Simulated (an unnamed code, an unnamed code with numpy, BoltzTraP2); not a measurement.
# Band extrema and thermoelectric coefficients of AlGaAs2 (invented, started as CuAu-ordered zincblende), part 2 of 3

Aim: where do the bands of AlGaAs2 (invented, started as CuAu-ordered zincblende) have their extrema, how heavy are electrons and holes, and what Seebeck coefficient follows?

unnamed code; DFT PBEsol, scalar-relativistic, plane waves, PAW.

So far, gap on the ground-state mesh (eV): step 2 (a first look on a coarse mesh) 1.07; step 3 (relaxation) 1.01; step 4 (tighter thresholds) 1.01. The relaxed cell has a = 4.010, c = 5.662 Å (conventional setting).

## (5) Bands over the whole zone

Transport needs the bands over the whole zone. They are solved at fixed density on 14×14×10 points, with empty bands.

File input.yaml:

```yaml
crystal:
  lattice:
    - [4.0097788811, 0.0, 0.0]
    - [0.0, 4.0097788811, 0.0]
    - [0.0, 0.0, 5.6622563322]
  atoms:
    - { symbol: Al, position: [0.0, 0.0, 0.0] }
    - { symbol: Ga, position: [0.5, 0.5, 0.5] }
    - { symbol: As, position: [0.0, 0.5, 0.2498308781] }
    - { symbol: As, position: [0.5, 0.0, 0.7501691219] }
kpoints:
  mp_grid: { grid: [8, 8, 6] }
  band_path:
    path:
      - [[0.0, 0.0, 0.0], [0.0, 0.5, 0.0], [0.5, 0.5, 0.0], [0.0, 0.0, 0.0], [0.0, 0.0, 0.5], [0.0, 0.5, 0.5], [0.5, 0.5, 0.5], [0.0, 0.0, 0.5]]
      - [[0.0, 0.5, 0.0], [0.0, 0.5, 0.5]]
      - [[0.5, 0.5, 0.0], [0.5, 0.5, 0.5]]
    npoints: 8
hamiltonian:
  xc: pbesol
scf:
  occupations: { method: gaussian, width: 0.01 }
  n_extra_bands: 10
output:
  eigenvalues: true
  boltztrap: { nscf_kmesh: [14, 14, 10] }
checkpoint:
  read: start.run
  write: ck
  compress: false
  write_wavefunctions: false
  write_every: 100000
```

The run is started by

```
dft run input.yaml --threads 2 --pin off --max-ram 5120MiB --backend cpu --events-out ev --progress --plain --runs-dir out
```

Numbers of over 12 decimals in the logs are rounded to 6 here.

What it wrote:

```text
Warning: checkpoint.read: basis.xc_grid differs: saved 2, current 1 (points along each axis for each point of the dense box; where the key is left out runs that use forces, runs that use the stress, dielectric runs by a finite field, finite-displacement phonons, runs of phonons.displacement_patterns under a GGA or a meta-GGA, phonons by method: dfpt, dielectric runs by the response, runs on support functions, runs on [...]
[...]
Crystal: 4 atoms, lattice volume = 91.040 Å³
Basis set: ecut = 420 eV, 1787 PW (Γ)
Bands: 33, of which v1, the nominal top of the filled ones, is band 23 counted from 1 (22 counted from 0)
Symmetry: 8 space group operations
[...]
k-points: 60 of 384 (time reversal used)
[...]
SCF iter   3: F=-13895.284119 eV  HF=-13895.284119 eV  |F-HF|=1.96e-10  |Δ(HF+E_count)|=  1.78e-10  Δρ=4.92e-7  dr2=3.15e-10  ethr=1.16e-12  ⟨swp⟩=1.0  Hψ=4652  notcnv=0
SCF 1 converged in 3 iterations: F = -13895.284119 eV  dr2 = 3.15e-10
[...]
NSCF: frozen V_eff on 75 k-points
[...]
SCF converged after 3 iterations
Free energy (F): -13895.284119 eV
[...]
Internal energy: -13895.284119 eV  (E = F + TS)
E sigma→0 (E₀):  -13895.284119 eV
Fermi energy:    7.588808 eV
[...]
--- Band table (eV; the first three rows and the last of 60) ---
  k-point 0: bands = [... 19 lower, 4.6638, 7.0445, 7.0848, 7.0848, 8.0928, 8.4967, 9.1629, 11.0651, ... 6 higher]
  k-point 1: bands = [... 19 lower, 4.7685, 6.0868, 6.8001, 6.8001, 8.4125, 9.0679, 9.5483, 10.7097, ... 6 higher]
  k-point 2: bands = [... 19 lower, 5.0738, 5.0738, 6.2005, 6.2005, 8.7211, 9.7629, 10.0243, 10.5299, ... 6 higher]
  k-point 59: bands = [... 19 lower, 3.6393, 3.8174, 4.0003, 4.0003, 11.4840, 11.4840, 11.8809, 12.4871, ... 6 higher]
```

Elapsed: 9.7 s, on 2 threads of AMD EPYC 9R45, shared host; peak memory 0.62 GiB; 19 s of CPU time.

The electronic bands at the labelled points (eV, zero at the Fermi level of the run; v1 is the highest filled band, c1 the lowest empty one):

```csv
point,v4,v3,v2,v1,c1,c2,c3,c4
Γ,-2.92,-0.54,-0.50,-0.50,0.50,0.91,1.57,3.48
halfway,-3.25,-2.53,-1.72,-0.72,1.47,2.32,3.65,3.91
X,-3.62,-3.62,-1.57,-1.55,2.36,2.63,5.04,5.18
halfway,-3.31,-3.29,-2.78,-2.73,2.04,2.20,2.58,3.26
M,-2.94,-2.92,-2.92,-2.89,0.85,0.85,0.94,1.88
halfway,-3.86,-3.59,-2.01,-2.01,1.69,2.85,3.90,4.72
Γ,-2.92,-0.54,-0.50,-0.50,0.50,0.91,1.57,3.48
halfway,-2.69,-2.16,-1.07,-1.07,0.96,1.84,2.45,2.80
Z,-2.12,-2.12,-1.91,-1.91,1.48,1.88,2.92,3.00
halfway,-2.09,-1.98,-1.85,-1.69,1.73,2.40,3.71,3.95
R,-1.52,-1.51,-1.45,-1.43,0.51,1.48,3.95,3.96
halfway,-3.57,-3.37,-2.23,-2.23,2.50,3.16,3.55,3.64
A,-3.95,-3.77,-3.59,-3.59,3.90,3.90,4.29,4.90
halfway,-3.66,-3.58,-1.59,-1.51,2.24,2.75,5.03,5.12
Z,-2.12,-2.12,-1.91,-1.91,1.48,1.88,2.92,3.00
jump to X,-3.62,-3.62,-1.57,-1.55,2.36,2.63,5.04,5.18
halfway,-2.63,-2.54,-1.54,-1.50,1.67,2.32,3.93,4.11
R,-1.52,-1.51,-1.45,-1.43,0.51,1.48,3.95,3.96
jump to M,-2.94,-2.92,-2.92,-2.89,0.85,0.85,0.94,1.88
halfway,-3.49,-3.35,-3.29,-3.29,1.94,1.94,2.14,2.92
A,-3.95,-3.77,-3.59,-3.59,3.90,3.90,4.29,4.90
```

The path shows a direct gap of 1.01 eV (valence top at Γ, conduction bottom at Γ).

## (6) Curvature at the band edges

The curvature is taken from levels at small steps around each extremum, in 13 directions and at two step lengths.

input.yaml, the sections that differ from step 5:

```yaml
kpoints:
  mp_grid: { grid: [8, 8, 6] }
output:
  eigenvalues: true
  eigenstates:
    kpoints:
      - [0.0, 0.0, 0.0]
      - [0.005105409, 0.0, 0.0]
      - [0.0, 0.005105409, 0.0]
      - [0.0, 0.0, 0.007209409]
      - [0.003610069, 0.003610069, 0.0]
      - [0.003610069, -0.003610069, 0.0]
      - [0.003610069, 0.0, 0.005097822]
      - [0.003610069, 0.0, -0.005097822]
      [... 204 more points cut here ...]
# crystal, hamiltonian, scf, checkpoint: as in step 5
```

What it wrote:

```text
[...]
Crystal: 4 atoms, lattice volume = 91.040 Å³
Basis set: ecut = 420 eV, 1787 PW (Γ)
Bands: 33, of which v1, the nominal top of the filled ones, is band 23 counted from 1 (22 counted from 0)
Symmetry: 8 space group operations
[...]
k-points: 60 of 384 (time reversal used)
[...]
SCF iter   3: F=-13895.284119 eV  HF=-13895.284119 eV  |F-HF|=1.96e-10  |Δ(HF+E_count)|=  1.78e-10  Δρ=4.92e-7  dr2=3.15e-10  ethr=1.16e-12  ⟨swp⟩=1.0  Hψ=4652  notcnv=0
SCF 1 converged in 3 iterations: F = -13895.284119 eV  dr2 = 3.15e-10
[...]
SCF converged after 3 iterations
Free energy (F): -13895.284119 eV
[...]
Internal energy: -13895.284119 eV  (E = F + TS)
E sigma→0 (E₀):  -13895.284119 eV
Fermi energy:    7.588808 eV
[...]
--- Band table (eV; the first three rows and the last of 60) ---
  k-point 0: bands = [... 19 lower, 4.6638, 7.0445, 7.0848, 7.0848, 8.0928, 8.4967, 9.1629, 11.0651, ... 6 higher]
  k-point 1: bands = [... 19 lower, 4.7685, 6.0868, 6.8001, 6.8001, 8.4125, 9.0679, 9.5483, 10.7097, ... 6 higher]
  k-point 2: bands = [... 19 lower, 5.0738, 5.0738, 6.2005, 6.2005, 8.7211, 9.7629, 10.0243, 10.5299, ... 6 higher]
  k-point 59: bands = [... 19 lower, 3.6393, 3.8174, 4.0003, 4.0003, 11.4840, 11.4840, 11.8809, 12.4871, ... 6 higher]
```

It took 8.9 s on 2 threads; peak memory 0.61 GiB.

This step gave:

- gap: 1.008 eV
- least direct gap at the extrema: 1.008 eV

Principal masses from central differences at 0.008 and 0.03 1/Å; none where several bands meet, where no mass tensor could be fitted or where the gap at the point is too small for a parabola. Band extrema:

```csv
band,point,k1,k2,k3,valleys in the zone,degeneracy,E - E_VBM (eV),direct gap there (eV),m1 (m_e),m2 (m_e),m3 (m_e),DOS mass of one valley (m_e),conductivity mass (m_e),non-parabolicity (1/eV)
conduction,Γ,0,0,0,1,1,1.008,1.008,0.0683,0.0683,0.105,0.0787,0.0772,1.5
conduction,R,0,-0.5,-0.5,2,1,1.017,1.945,0.0973,0.138,0.283,0.156,0.142,0.68
conduction,M,-0.5,-0.5,0,1,2,1.355,3.742,-,-,-,-,-,-
valence,Γ,0,0,0,1,2,0,1.008,-,-,-,-,-,-
```

Cartesian directions of the cell. Directional masses, by row:

```csv
band,point,branch from the edge,offset from the edge (eV),m along 100 (m_e),m along 010 (m_e),m along 001 (m_e),m along 110 (m_e),m along 101 (m_e),m along 011 (m_e),m along 111 (m_e)
conduction,Γ,1,0,0.0683,0.0683,0.105,0.0683,0.0827,0.0827,0.0772
conduction,R,1,0,0.0973,0.283,0.138,0.145,0.114,0.185,0.142
conduction,M,1,0,-,-,0.233,-,0.559,0.559,19.2
conduction,M,2,0,0.378,0.378,0.233,0.233,0.288,0.288,0.234
conduction,M,3,0.0841,0.157,0.157,0.203,0.157,0.176,0.176,0.169
valence,Γ,1,0,3.33,3.33,0.408,0.406,0.728,0.728,0.407
valence,Γ,2,0,0.0578,0.0578,0.408,0.0659,0.105,0.105,0.0947
valence,Γ,3,0.0402,0.458,0.458,0.0735,0.458,0.121,0.121,0.157
```

The band alignment (eV, zero at the valence-band maximum):

```csv
,energy (eV)
conduction Γ,1.01
conduction R,1.02
conduction M,1.35
conduction M,1.35
conduction M,1.44
valence Γ,0.00
valence Γ,0.00
valence Γ,-0.04
```

The refined gap is 1.008 eV, within a few meV of the value on the ground-state mesh.

## (7) Transport from the interpolated bands

The bands are interpolated by star functions and summed on a fine mesh. With rigid bands and one relaxation time τ, the Seebeck coefficient is free of τ and the conductivities scale with it.

This step: DFT PBEsol, scalar-relativistic, plane waves, PAW (unnamed code with numpy post-processing).

This step gave:

| Property | Result |
| --- | --- |
| hole density-of-states mass at 300 K | 1.25 m_e, all valleys |
| electron density-of-states mass at 300 K | 0.239 m_e, all valleys; rough where light |
| gap used | 1.008 eV |

Rigid bands, constant relaxation time; rows that the mesh does not resolve are left out; y agrees with x. Transport, by row, the first 40 of 42 rows:

```csv
T (K),"doping (cm^-3, + holes)",mu - E_VBM (eV),S x (uV/K),S z (uV/K),sigma/tau x (1/(Ω m s)),sigma/tau z (1/(Ω m s)),kappa_e/tau x (W/(m K s)),kappa_e/tau z (W/(m K s)),S² sigma/tau x (W/(m K² s)),S² sigma/tau z (W/(m K² s)),"R_H, B along z (cm³/C)",Lorenz number (1e-8 V²/K²),conductivity mass (m_e),minority/majority carriers,mean S with tau ~ 1/DOS (uV/K)
300,-1.00e21,1.527,-37,-39.1,8.98e19,7.14e19,6.63e14,5.23e14,1.23e11,1.09e11,-0.00456,2.46,0.337,7.90e-28,-13.1
300,-3.00e20,1.37,-42.9,-53.5,3.76e19,2.54e19,2.87e14,2.09e14,6.90e10,7.27e10,-0.0169,2.6,0.252,1.10e-24,31
300,1.00e17,0.1513,748.7,730.1,5.32e15,5.05e15,3.55e10,3.56e10,2.98e9,2.69e9,35.5,2.27,0.539,1.20e-13,664
300,1.00e18,0.0916,550.6,532.2,5.32e16,5.04e16,3.56e11,3.55e11,1.61e10,1.43e10,3.56,2.27,0.539,1.20e-15,465.9
300,3.00e18,0.0627,456.5,438.6,1.60e17,1.51e17,1.07e12,1.07e12,3.34e10,2.90e10,1.19,2.27,0.538,1.30e-16,372.2
300,1.00e19,0.0299,354.8,338.5,5.37e17,5.00e17,3.58e12,3.55e12,6.76e10,5.73e10,0.358,2.27,0.537,1.10e-17,271.6
300,3.00e19,-0.0031,265.9,253.7,1.63e18,1.48e18,1.08e13,1.06e13,1.16e11,9.50e10,0.122,2.27,0.535,1.00e-18,186.5
300,1.00e20,-0.048,178.5,175.5,5.62e18,4.83e18,3.62e13,3.37e13,1.79e11,1.49e11,0.0401,2.2,0.526,5.30e-20,115.7
300,3.00e20,-0.1074,107.2,112.2,1.76e19,1.51e19,1.10e14,9.79e13,2.02e11,1.90e11,0.0153,2.1,0.504,1.80e-21,78.7
300,1.00e21,-0.2302,45.2,48.1,5.76e19,5.36e19,3.96e14,3.65e14,1.18e11,1.24e11,0.00468,2.28,0.501,4.60e-24,30.9
600,-1.00e21,1.515,-69.2,-77.4,8.94e19,7.11e19,1.30e15,1.04e15,4.28e11,4.26e11,-0.00458,2.43,0.338,2.20e-14,-13.6
600,-3.00e20,1.345,-88.4,-96.8,3.58e19,2.55e19,5.62e14,4.33e14,2.79e11,2.39e11,-0.0173,2.67,0.261,2.00e-12,15.6
600,-1.00e20,1.211,-111.4,-105.5,1.52e19,1.10e19,2.27e14,1.76e14,1.89e11,1.23e11,-0.0547,2.54,0.204,7.80e-11,-29.1
600,-3.00e19,1.094,-170.9,-161.1,5.23e18,4.07e18,7.07e13,5.39e13,1.53e11,1.06e11,-0.191,2.24,0.175,2.50e-9,-95.7
600,-1.00e19,1.016,-248.4,-239,1.84e18,1.47e18,2.35e13,1.79e13,1.14e11,8.41e10,-0.585,2.1,0.164,3.40e-8,-173.2
600,-3.00e18,0.9449,-345.2,-336.3,5.65e17,4.56e17,7.04e12,5.33e12,6.74e10,5.16e10,-1.97,2.04,0.16,4.50e-7,-269.7
600,-1.00e18,0.8856,-437.8,-429.1,1.90e17,1.54e17,2.34e12,1.78e12,3.64e10,2.83e10,-5.92,2.02,0.159,4.20e-6,-362.2
600,-1.00e17,0.7654,-634.9,-626.3,1.91e16,1.54e16,2.41e11,1.83e11,7.68e9,6.05e9,-59.3,2.07,0.158,4.30e-4,-559.5
600,1.00e17,0.365,844.1,844.9,5.68e15,5.05e15,8.63e10,7.92e10,4.04e9,3.61e9,42.2,2.56,0.516,4.30e-4,751
600,1.00e18,0.2458,648.9,649.4,5.67e16,5.04e16,6.35e11,6.08e11,2.39e10,2.13e10,4.26,1.91,0.516,4.30e-6,583.1
600,3.00e18,0.1888,554.4,555,1.70e17,1.51e17,1.90e12,1.82e12,5.23e10,4.66e10,1.42,1.91,0.516,4.80e-7,489.1
600,1.00e19,0.1256,451,452,5.68e17,5.04e17,6.33e12,6.05e12,1.15e11,1.03e11,0.428,1.9,0.516,4.20e-8,386.8
600,3.00e19,0.0662,357.5,359.2,1.71e18,1.51e18,1.90e13,1.81e13,2.18e11,1.95e11,0.144,1.9,0.515,4.50e-9,295.9
600,1.00e20,-0.0048,257.3,260.9,5.73e18,5.06e18,6.39e13,5.98e13,3.80e11,3.45e11,0.044,1.89,0.512,3.40e-10,204
600,3.00e20,-0.0849,170.5,176.1,1.74e19,1.54e19,1.97e14,1.81e14,5.04e11,4.79e11,0.0152,1.91,0.506,2.40e-11,132.1
600,1.00e21,-0.2213,89,92.7,5.63e19,5.24e19,7.22e14,6.69e14,4.46e11,4.50e11,0.00466,2.13,0.513,5.20e-13,61.2
900,-1.00e21,1.496,-99.7,-109.8,8.79e19,7.06e19,1.91e15,1.53e15,8.75e11,8.51e11,-0.00461,2.42,0.343,9.80e-10,-12.3
900,-3.00e20,1.309,-132.5,-142.5,3.37e19,2.48e19,7.96e14,6.36e14,5.91e11,5.05e11,-0.0176,2.69,0.275,3.70e-8,-8.4
900,-1.00e20,1.168,-172.4,-172.6,1.36e19,1.00e19,3.20e14,2.60e14,4.05e11,3.00e11,-0.0562,2.68,0.227,6.70e-7,-61.3
900,-3.00e19,1.04,-243.9,-238.6,4.58e18,3.48e18,1.02e14,8.29e13,2.72e11,1.98e11,-0.193,2.53,0.201,1.20e-5,-141.9
900,-1.00e19,0.9421,-326.9,-320.2,1.59e18,1.23e18,3.48e13,2.81e13,1.70e11,1.26e11,-0.588,2.46,0.192,1.20e-4,-227.7
900,-3.00e18,0.8439,-425.3,-418.2,4.86e17,3.77e17,1.10e13,8.92e12,8.79e10,6.59e10,-1.96,2.55,0.188,0.0015,-327.7
900,-1.00e18,0.7581,-511.3,-503,1.65e17,1.28e17,5.25e12,4.38e12,4.32e10,3.25e10,-5.78,3.6,0.187,0.013,-419.7
900,-1.00e17,0.6221,-459.8,-424.5,3.31e16,2.63e16,9.27e12,8.11e12,7.00e9,4.73e9,-24.3,32,-,0.43,-547.6
900,1.00e17,0.5574,-33.5,31.3,2.25e16,1.87e16,1.31e13,1.10e13,25300000,18300000,-18.8,64.6,-,0.43,-529.1
900,1.00e18,0.4219,640.1,652.6,5.96e16,5.34e16,5.74e12,4.63e12,2.44e10,2.28e10,3.5,10.4,0.496,0.013,266.1
900,3.00e18,0.3374,597.9,603.4,1.71e17,1.54e17,4.42e12,3.89e12,6.11e10,5.61e10,1.45,2.85,0.512,0.0015,494.2
900,1.00e19,0.2434,500.6,505.3,5.66e17,5.11e17,9.65e12,9.01e12,1.42e11,1.31e11,0.446,1.91,0.514,1.30e-4,441.9
900,3.00e19,0.1562,407,411.8,1.70e18,1.53e18,2.77e13,2.60e13,2.81e11,2.60e11,0.149,1.83,0.514,1.50e-5,353.5
900,1.00e20,0.056,305,310.1,5.67e18,5.12e18,9.25e13,8.67e13,5.27e11,4.93e11,0.0452,1.83,0.514,1.20e-6,255.3
```

Mean of the diagonal. Table of Seebeck coefficient by p-type doping:

```csv
p-type doping (cm^-3),300 K (μV/K),600 K (μV/K),900 K (μV/K)
1.0e17,742,844,-11.9
1.0e18,544,649,644
3.0e18,450,555,600
1.0e19,349,451,502
3.0e19,262,358,409
1.0e20,178,258,307
3.0e20,109,172,217
1.0e21,46.2,90.2,128
```

Table of density of states by energy, zero at the valence-band maximum; read off at these points:

```csv
energy (eV),density of states (states/eV/cell)
-1.40,2.84
-1.20,2.85
-1.08,2.96
-1.00,2.58
-0.80,1.60
-0.60,1.32
-0.40,0.91
-0.20,0.559
0.00,0.033
0.20,0
0.40,0
0.60,0
0.80,0
1.00,0
1.20,0.0560
1.40,0.361
1.60,0.631
1.80,1.01
2.00,1.5
2.20,1.96
2.40,2.42
2.46,2.73
```

The hot, lightly doped rows show conduction by both carriers. Its onset is set by the gap, which a semilocal level does not get right.

Settings: bands on 14×14×10 points, 1378 star functions (5 a point), sums on 81×81×55; no shift of the gap.

The thermal density-of-states mass of electrons, 0.24 mₑ, differs from 0.079 mₑ from the curvature and the valley count: further valleys within a few kT add their states.

(Continued in part 3 of 3.)

[Launcher and loader lines and one remark on files are left out of these logs.]

[Logs are printed without paths, hosts, clocks, repeated set-up lines and the standing remarks that a program may print on its own settings, such as how far it seeks lower states.]

[Hosts, paths, dates, database ids (printed as entryN), source tags and the programs' standing remarks are cut or masked in the printed files.]
